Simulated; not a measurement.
**Simulated STM of Ag(110)-(2x1)-O added row**

Aim: Tersoff-Hamann images and vacuum spectra of Ag(110)-(2x1)-O added row.

Program: an electronic-structure code. Level of theory: plane-wave DFT, LDA, built-in PAW, in the first sound run; inputs show where later runs differ. Results are calculated unless marked as measured.

Most raw output is cut from this account.

## 1. Starting point

The cell holds 10 atoms: 9 Ag and 1 O. Its edges and angles: a = 4.090 Å, b = 5.784 Å, c = 22.884 Å, α = 90.0°, β = 90.0°, γ = 90.0°. Vacuum lies along c.

## 2. Relaxation

The structure is relaxed first, because levels and dipoles at a surface follow the positions of the outer atoms.

The input, input.yaml:

```yaml
crystal:
  lattice:
    - [4.09, 0.0, 0.0]
    - [0.0, 5.7841334701, 0.0]
    - [0.0, 0.0, 22.8841334701]
  atoms:
    - { symbol: Ag, position: [0.0, 0.0, 0.3714363933] }
    - { symbol: Ag, position: [0.0, 0.5, 0.3714363933] }
    - { symbol: Ag, position: [0.5, 0.25, 0.4346257367] }
    - { symbol: Ag, position: [0.5, 0.75, 0.4346257367] }
    - { symbol: Ag, position: [0.0, 0.0, 0.49781508] }
    - { symbol: Ag, position: [0.0, 0.5, 0.49781508] }
    - { symbol: Ag, position: [0.5, 0.25, 0.5610044234] }
    - { symbol: Ag, position: [0.5, 0.75, 0.5610044234] }
    - { symbol: Ag, position: [0.0, 0.0, 0.6241937668] }
    - { symbol: O, position: [0.5, 0.0, 0.6285636067] }
kpoints:
  mp_grid: { grid: [7, 5, 1] }
hamiltonian:
  xc: lda
scf:
  occupations: { method: fermi_dirac, width: 0.1 }
  convergence: { dr2_threshold: 1.0e-08 }
efield:
  axis: 3
  dipole_correction: true
  ramp_position: 0.97
  ramp_width: 0.06
relax:
  f_tol: 0.015
  max_steps: 90
  constraints: [{ sites: [0, 1, 2, 3] }]
output:
  write_potential: true
  write_density: true
  volumetric_format: npy
```

Run with:

```sh
> dft run input.yaml --threads 4 --pin off --max-ram 6144MiB --backend cpu --events-out ev --progress --plain --runs-dir out
```

It took 94 s on 4 threads of Arm Neoverse V1, shared host; peak memory 1.5 GiB.

This run has no spin polarisation although its electron count is odd.

The steps of the relaxation:

```csv
step,energy less that of the first step (eV),largest force component (eV/Å)
1,0.0000,0.9549
2,-0.1893,0.3229
3,-0.1984,0.1249
4,-0.2010,0.0501
5,-0.2014,0.0081
```

Forces are held to the 4 operations that the run works with; a distortion that breaks them can't arise in this run.

The atoms that moved most (Å):

```
atom     dx      dy      dz  length
 Ag9  0.000   0.000  -0.189   0.189
 Ag7  0.000   0.059  -0.179   0.189
 Ag8  0.000  -0.059  -0.179   0.189
 O10  0.000   0.000  -0.113   0.113
 Ag5  0.000   0.000  -0.111   0.111
 Ag6  0.000   0.000  -0.070   0.070
```

This step gave:

```
energy at zero smearing        : -67672.5827 eV
work function, upper face      : 5.143 eV
work function, lower face      : 4.484 eV
dipole along the normal        : -0.08610 e·Å
step between the vacuum levels : 0.6586 eV
```

The relaxation took 5 steps and lowered the energy by 0.20 eV; the largest force on the free atoms ends at 0.0081 eV/Å.

The work function of the upper face is 5.14 eV.

## 3. Band densities for the images

This step: plane-wave DFT, LDA, built-in PAW; Tersoff-Hamann images.

In the Tersoff-Hamann model the current follows the density of the states between the Fermi level and the bias, at the tip's place. That density is a faint tail, so the mesh is dense, empty bands are added and converged tightly, and narrow windows give the spectrum.

The input, input.yaml:

```yaml
crystal:
  lattice:
    - [4.09, 0.0, 0.0]
    - [0.0, 5.7841334701, 0.0]
    - [0.0, 0.0, 22.8841334701]
  atoms:
    - { symbol: Ag, position: [0.0, 0.0, 0.3714363933] }
    - { symbol: Ag, position: [0.0, 0.5, 0.3714363933] }
    - { symbol: Ag, position: [0.5, 0.25, 0.4346257367] }
    - { symbol: Ag, position: [0.5, 0.75, 0.4346257367] }
    - { symbol: Ag, position: [0.0, 0.0, 0.4929667162] }
    - { symbol: Ag, position: [0.0, 0.5, 0.4947663336] }
    - { symbol: Ag, position: [0.5, 0.2601496032, 0.5531710908] }
    - { symbol: Ag, position: [0.5, 0.7398503968, 0.5531710908] }
    - { symbol: Ag, position: [0.0, 0.0, 0.6159453196] }
    - { symbol: O, position: [0.5, 0.0, 0.6236425363] }
kpoints:
  mp_grid: { grid: [14, 10, 1] }
hamiltonian:
  xc: lda
scf:
  occupations: { method: fermi_dirac, width: 0.05 }
  convergence: { dr2_threshold: 1.0e-09 }
  n_extra_bands: 22
efield:
  axis: 3
  dipole_correction: true
  ramp_position: 0.97
  ramp_width: 0.06
output:
  band_densities:
    - { e_range: [-0.1, 0] }
    - { e_range: [-0.5, 0] }
    - { e_range: [-1.0, 0] }
    - { e_range: [0, 0.1] }
    - { e_range: [0, 0.5] }
    - { e_range: [0, 1.0] }
    - { e_range: [-2.0, -1.8] }
    - { e_range: [-1.8, -1.6] }
    - { e_range: [-1.6, -1.4] }
    - { e_range: [-1.4, -1.2] }
    - { e_range: [-1.2, -1.0] }
    - { e_range: [-1.0, -0.8] }
    - { e_range: [-0.8, -0.6] }
    - { e_range: [-0.6, -0.4] }
    - { e_range: [-0.4, -0.2] }
    - { e_range: [-0.2, 0.0] }
    - { e_range: [0.0, 0.2] }
    - { e_range: [0.2, 0.4] }
    - { e_range: [0.4, 0.6] }
    - { e_range: [0.6, 0.8] }
    - { e_range: [0.8, 1.0] }
    - { e_range: [1.0, 1.2] }
    - { e_range: [1.2, 1.4] }
    - { e_range: [1.4, 1.6] }
    - { e_range: [1.6, 1.8] }
    - { e_range: [1.8, 2.0] }
  band_residual_tolerance: 0.0001
  dos: { projected: true, e_range: [-5, 4] }
  write_potential: true
  write_density: true
  volumetric_format: npy
```

Run time: 2.3 min. Hardware: 4 threads; peak memory 3.3 GiB.

This step gave:

```
energy at zero smearing        : -67672.6328 eV
work function, upper face      : 5.150 eV
dipole along the normal        : -0.08711 e·Å
decay constant at -0.1 V       : 1.345 Å⁻¹
decay constant at -0.5 V       : 1.346 Å⁻¹
decay constant at -1 V         : 1.381 Å⁻¹
decay constant at +0.1 V       : 1.179 Å⁻¹
decay constant at +0.5 V       : 1.183 Å⁻¹
decay constant at +1 V         : 1.164 Å⁻¹
step between the vacuum levels : 0.6663 eV
```

Tip height over the top atom over a1 and a2. Constant current at the density 3.890e-07 e/Å^3, sample bias +1 V.

Ten even steps from '0' (4.76 Å) to '9' (5.18 Å):
```
999999998888887778888889999999
999998888877777777777888889999
888888877777666666677777888888
777777766666555555566666777777
666665555554444444445555556666
544444444433333333333444444444
333333322222222222222222333333
222222111111111111111111122222
111111100000000000000000111111
111100000000000000000000000111
111111100000000000000000111111
222222111111111111111111122222
333333322222222222222222333333
544444444433333333333444444444
666665555554444444445555556666
777777766666555555566666777777
888888877777666666677777888888
999998888877777777777888889999
999999998888887778888889999999
999999998888888888888889999999
```
Columns: a1 from 0 to 0.967; rows upwards: a2 from 0 to 0.95.

Tip height over the top atom over a1 and a2. Constant current at the density 1.531e-06 e/Å^3, sample bias -0.1 V.

Values in Å, 12 rows by 16 columns, each cell a mean:
```
3.38 3.36 3.32 3.26 3.19 3.11 3.05 3.00 3.00 3.02 3.08 3.15 3.23 3.29 3.34 3.37
3.29 3.27 3.23 3.17 3.09 3.01 2.94 2.90 2.89 2.91 2.97 3.05 3.13 3.20 3.25 3.28
3.14 3.12 3.08 3.02 2.93 2.85 2.77 2.72 2.70 2.74 2.80 2.89 2.97 3.05 3.10 3.13
2.89 2.87 2.83 2.77 2.69 2.60 2.53 2.48 2.46 2.50 2.56 2.64 2.73 2.80 2.85 2.88
2.64 2.62 2.59 2.54 2.49 2.43 2.39 2.36 2.35 2.37 2.41 2.46 2.51 2.57 2.61 2.63
2.47 2.46 2.44 2.42 2.39 2.36 2.34 2.33 2.33 2.34 2.35 2.37 2.40 2.43 2.45 2.47
2.55 2.54 2.51 2.48 2.43 2.39 2.36 2.34 2.34 2.35 2.37 2.41 2.45 2.49 2.53 2.55
2.79 2.78 2.74 2.68 2.61 2.53 2.46 2.42 2.41 2.44 2.49 2.56 2.64 2.71 2.76 2.79
3.04 3.02 2.98 2.91 2.83 2.74 2.66 2.61 2.59 2.63 2.69 2.78 2.87 2.94 3.00 3.03
3.24 3.22 3.18 3.12 3.04 2.96 2.88 2.84 2.83 2.86 2.92 3.00 3.08 3.15 3.21 3.24
3.35 3.33 3.30 3.24 3.16 3.08 3.01 2.97 2.96 2.99 3.04 3.12 3.20 3.27 3.32 3.35
3.40 3.38 3.35 3.29 3.21 3.14 3.07 3.03 3.02 3.05 3.10 3.17 3.25 3.32 3.37 3.39
```
Columns: a1 from 0 to 0.967; rows upwards: a2 from 0 to 0.95.

Tip height over the top atom over a1 and a2. Constant current at the density 4.932e-06 e/Å^3, sample bias -0.5 V.

Ten even steps from '_' (2.23 Å) to '@' (3.34 Å):
```
@@@@@@@@@@@@@@@@%%%%%%%%%%%%%%%%%%%%%%%%%%%%%%@@@@@@@@@@@@@@
@@@@@@@@@@@@%%%%%%%%%%%%%%%%%%%%%%%%%%%%%%%%%%%%%%@@@@@@@@@@
@@%%%%%%%%%%%%%%##############################%%%%%%%%%%%%%%
%%%%%%%%##########**************************##########%%%%%%
######**********++++++++++++++++++++++++++++++**********####
++++++++++++++========------------------========++++++++++++
==========--------::::::::..........::::::::--------========
----::::::::::..........______________..........::::::::::--
................______________________________..............
............______________________________________..........
................______________________________..............
----::::::::::..........______________..........::::::::::--
==========--------::::::::..........::::::::--------========
++++++++++++++========------------------========++++++++++++
######**********++++++++++++++++++++++++++++++**********####
%%%%%%%%##########**************************##########%%%%%%
@@%%%%%%%%%%%%%%##############################%%%%%%%%%%%%%%
@@@@@@@@@@@@%%%%%%%%%%%%%%%%%%%%%%%%%%%%%%%%%%%%%%@@@@@@@@@@
@@@@@@@@@@@@@@@@%%%%%%%%%%%%%%%%%%%%%%%%%%%%%%@@@@@@@@@@@@@@
@@@@@@@@@@@@@@@@@@%%%%%%%%%%%%%%%%%%%%%%%%%%@@@@@@@@@@@@@@@@
```
Columns: a1 from 0 to 0.967; rows upwards: a2 from 0 to 0.95.

Tip height over the top atom over a1 and a2. Constant current at the density 9.646e-06 e/Å^3, sample bias -1 V.

Ten even steps from '_' (2.06 Å) to '@' (3.30 Å):
```
@@@@@@@@@@@@@@@@@@@@@@@@@@@@@@@@@@@@@@@@@@@@@@@@@@@@@@@@@@@@
@@@@@@@@@@@@@@@@@@@@@@@@@@@@@@@@@@@@@@@@@@@@@@@@@@@@@@@@@@@@
@@@@@@%%%%%%%%%%%%%%%%%%%%%%%%%%%%%%%%%%%%%%%%%%%%%%%%%%@@@@
%%%%%%%%%%%%######################################%%%%%%%%%%
############**************************************##########
********++++++++++++++++++++++++++++++++++++++++++++++******
==============----------------------------------============
----------::::::::..........................::::::::--------
::::::............__________________________............::::
..............__________________________________............
::::::............__________________________............::::
----------::::::::..........................::::::::--------
==============----------------------------------============
********++++++++++++++++++++++++++++++++++++++++++++++******
############**************************************##########
%%%%%%%%%%%%######################################%%%%%%%%%%
@@@@@@%%%%%%%%%%%%%%%%%%%%%%%%%%%%%%%%%%%%%%%%%%%%%%%%%%@@@@
@@@@@@@@@@@@@@@@@@@@@@@@@@@@@@@@@@@@@@@@@@@@@@@@@@@@@@@@@@@@
@@@@@@@@@@@@@@@@@@@@@@@@@@@@@@@@@@@@@@@@@@@@@@@@@@@@@@@@@@@@
@@@@@@@@@@@@@@@@@@@@@@@@@@@@@@@@@@@@@@@@@@@@@@@@@@@@@@@@@@@@
```
Columns: a1 from 0 to 0.967; rows upwards: a2 from 0 to 0.95.

Density over a1 and a2. Constant height 5 Å over the top atom, sample bias -0.5 V.

Ten even steps from '_' (0.91 × 1e-8 e/Å³) to '@' (4.35 × 1e-8 e/Å³):
```
@@@@@@@@%%%%%%####******++++++++++++++******####%%%%%%@@@@@@
%%%%%%%%%%######****++++++++======++++++++****######%%%%%%%%
##########******++++++==================++++++******########
********++++++========------------------========++++++******
++++==========--------::::::::::::::::::--------==========++
------------::::::::::..................::::::::::----------
::::::::::::::............__________............::::::::::::
..................__________________________................
............______________________________________..........
..........__________________________________________........
............______________________________________..........
..................__________________________................
::::::::::::::............__________............::::::::::::
------------::::::::::..................::::::::::----------
++++==========--------::::::::::::::::::--------==========++
********++++++========------------------========++++++******
##########******++++++==================++++++******########
%%%%%%%%%%######****++++++++======++++++++****######%%%%%%%%
@@@@@@@@%%%%%%####******++++++++++++++******####%%%%%%@@@@@@
@@@@@@@@@@%%%%######******++++++++++******######%%%%@@@@@@@@
```
Columns: a1 from 0 to 0.967; rows upwards: a2 from 0 to 0.95.

Table of local density of states 4 A over the top atom by energy, zero at the Fermi level; values in e/(Å³ eV):

```csv
energy (eV),mean over the cell,over O (atom 10),over Ag (atom 9)
-1.90,2.4e-6,3.3e-6,6.0e-6
-1.70,1.4e-6,1.9e-6,3.9e-6
-1.50,1.0e-6,1.7e-6,2.4e-6
-1.30,8.3e-7,2.2e-6,9.5e-7
-1.10,3.2e-7,8.5e-7,4.3e-7
-0.90,2.1e-7,6.6e-7,2.3e-7
-0.70,5.3e-7,1.5e-6,7.7e-7
-0.50,7.1e-7,1.2e-6,1.7e-6
-0.30,4.9e-7,9.4e-7,9.4e-7
-0.10,1.0e-6,9.7e-7,2.7e-6
-0.05,1.0e-6,9.3e-7,2.7e-6
0.05,1.6e-6,1.8e-6,2.4e-6
0.10,2.5e-6,2.5e-6,4.8e-6
0.30,3.2e-6,3.7e-6,5.3e-6
0.50,5.1e-6,6.0e-6,9.6e-6
0.70,3.6e-6,5.3e-6,5.8e-6
0.90,5.5e-6,7.9e-6,1.0e-5
1.10,4.9e-6,7.8e-6,7.8e-6
1.30,4.0e-6,5.3e-6,8.9e-6
1.50,2.7e-6,4.7e-6,4.2e-6
1.70,8.0e-6,1.2e-5,1.5e-5
1.90,2.5e-6,4.6e-6,5.3e-6
```

States from 0 to 0.5 eV. Planar mean of the window's density against height over the top atom:

| height over the top atom (Å) | planar mean of the window's density (e/Å³) |
| --- | --- |
| 1.50 | 5.6e-4 |
| 1.75 | 3.2e-4 |
| 2.00 | 1.8e-4 |
| 2.25 | 1.0e-4 |
| 2.50 | 5.6e-5 |
| 2.75 | 3.1e-5 |
| 3.00 | 1.7e-5 |
| 3.25 | 9.5e-6 |
| 3.50 | 5.3e-6 |
| 3.75 | 2.9e-6 |
| 4.00 | 1.6e-6 |
| 4.25 | 8.9e-7 |
| 4.50 | 4.9e-7 |
| 4.75 | 2.7e-7 |
| 5.00 | 1.5e-7 |
| 5.25 | 8.5e-8 |
| 5.50 | 4.8e-8 |
| 5.75 | 2.7e-8 |
| 6.00 | 1.5e-8 |
| 6.25 | 8.8e-9 |
| 6.50 | 5.1e-9 |
| 6.75 | 3.1e-9 |
| 7.00 | 1.9e-9 |

Projected DOS per atom over height of the atomic layer and energy from the Fermi level. Layers: Ag2 Ag2 Ag2 Ag2 AgO from below.

Ten even steps from '_' (0.04 states/eV) to '@' (4.81 states/eV), each cell a mean:
```
__________
__________
__________
__________
__________
__________
__________
__________
__________
__________
__________
__________
________::
________::
______..::
______....
--======..
@@##**##--
%%==++====
%%--======
%%**++##::
++##++++::
```
Columns: height of the atomic layer (Å) from 8.5 to 14.2 (not evenly spaced); rows upwards: energy from the Fermi level (eV) from -4.97 to 3.92.

Band density in the cb plane at fractional x = 0.500, with atoms of Ag and O within 0.2 Å of it.

Values in units of 1e-2 Å⁻³, 8 rows by 16 columns, each cell a mean:
```
0.0 0.1 0.2 0.3 0.2 0.1 0.1 0.5 1.0 0.1 0.0 0.0 0.0 0.0 0.0 0.0
0.0 0.1 0.2 0.8 0.4 0.1 0.8 0.2 0.0 0.0 0.0 0.0 0.0 0.0 0.0 0.0
0.0 0.1 0.1 0.5 0.3 0.2 0.8 0.2 0.0 0.0 0.0 0.0 0.0 0.0 0.0 0.0
0.0 0.1 0.1 0.2 0.1 0.1 0.2 0.1 0.0 0.0 0.0 0.0 0.0 0.0 0.0 0.0
0.0 0.1 0.1 0.2 0.2 0.2 0.3 0.1 0.0 0.0 0.0 0.0 0.0 0.0 0.0 0.0
0.0 0.1 0.1 0.7 0.4 0.2 1.0 0.2 0.0 0.0 0.0 0.0 0.0 0.0 0.0 0.0
0.0 0.1 0.2 0.6 0.4 0.1 0.6 0.2 0.1 0.0 0.0 0.0 0.0 0.0 0.0 0.0
0.0 0.1 0.2 0.2 0.2 0.1 0.1 0.9 1.8 0.1 0.0 0.0 0.0 0.0 0.0 0.0
```
Columns run along c (16.0 Å, from fractional 0.27 to 0.97 of the cell), rows up along b (5.8 Å). Atoms in or near the plane, at fractional coordinates: Ag at (0.43, 0.25), Ag at (0.43, 0.75), Ag at (0.55, 0.26), Ag at (0.55, 0.74), O at (0.62, 0.00).

Band density in the cb plane at fractional x = 0.500, with atoms of Ag and O within 0.2 Å of it.

Values in units of 1e-2 Å⁻³, 8 rows by 16 columns, each cell a mean:
```
0.1 0.3 0.7 0.8 0.6 0.4 0.4 2.6 4.8 0.4 0.0 0.0 0.0 0.0 0.0 0.0
0.1 0.3 0.7 2.0 1.2 0.4 3.2 0.8 0.2 0.1 0.0 0.0 0.0 0.0 0.0 0.0
0.1 0.3 0.6 1.3 0.9 0.9 3.1 0.7 0.1 0.0 0.0 0.0 0.0 0.0 0.0 0.0
0.1 0.3 0.6 0.5 0.3 0.5 0.6 0.4 0.1 0.0 0.0 0.0 0.0 0.0 0.0 0.0
0.1 0.3 0.6 0.6 0.4 0.6 1.0 0.5 0.1 0.0 0.0 0.0 0.0 0.0 0.0 0.0
0.1 0.3 0.6 1.8 1.2 0.8 3.8 0.7 0.1 0.0 0.0 0.0 0.0 0.0 0.0 0.0
0.1 0.3 0.7 1.6 1.0 0.4 2.2 0.7 0.5 0.1 0.0 0.0 0.0 0.0 0.0 0.0
0.1 0.4 0.7 0.7 0.6 0.4 0.2 4.7 8.7 0.5 0.0 0.0 0.0 0.0 0.0 0.0
```
Columns run along c (16.0 Å, from fractional 0.27 to 0.97 of the cell), rows up along b (5.8 Å). Atoms in or near the plane, at fractional coordinates: Ag at (0.43, 0.25), Ag at (0.43, 0.75), Ag at (0.55, 0.26), Ag at (0.55, 0.74), O at (0.62, 0.00).

[end of part 1 of 2]

[Logs are printed without paths, hosts, clocks, repeated set-up lines and the standing remarks that a program may print on its own settings, such as how far it seeks lower states.]

[Hosts, paths, dates, database ids (printed as entryN), source tags and the programs' standing remarks are cut or masked in the printed files.]
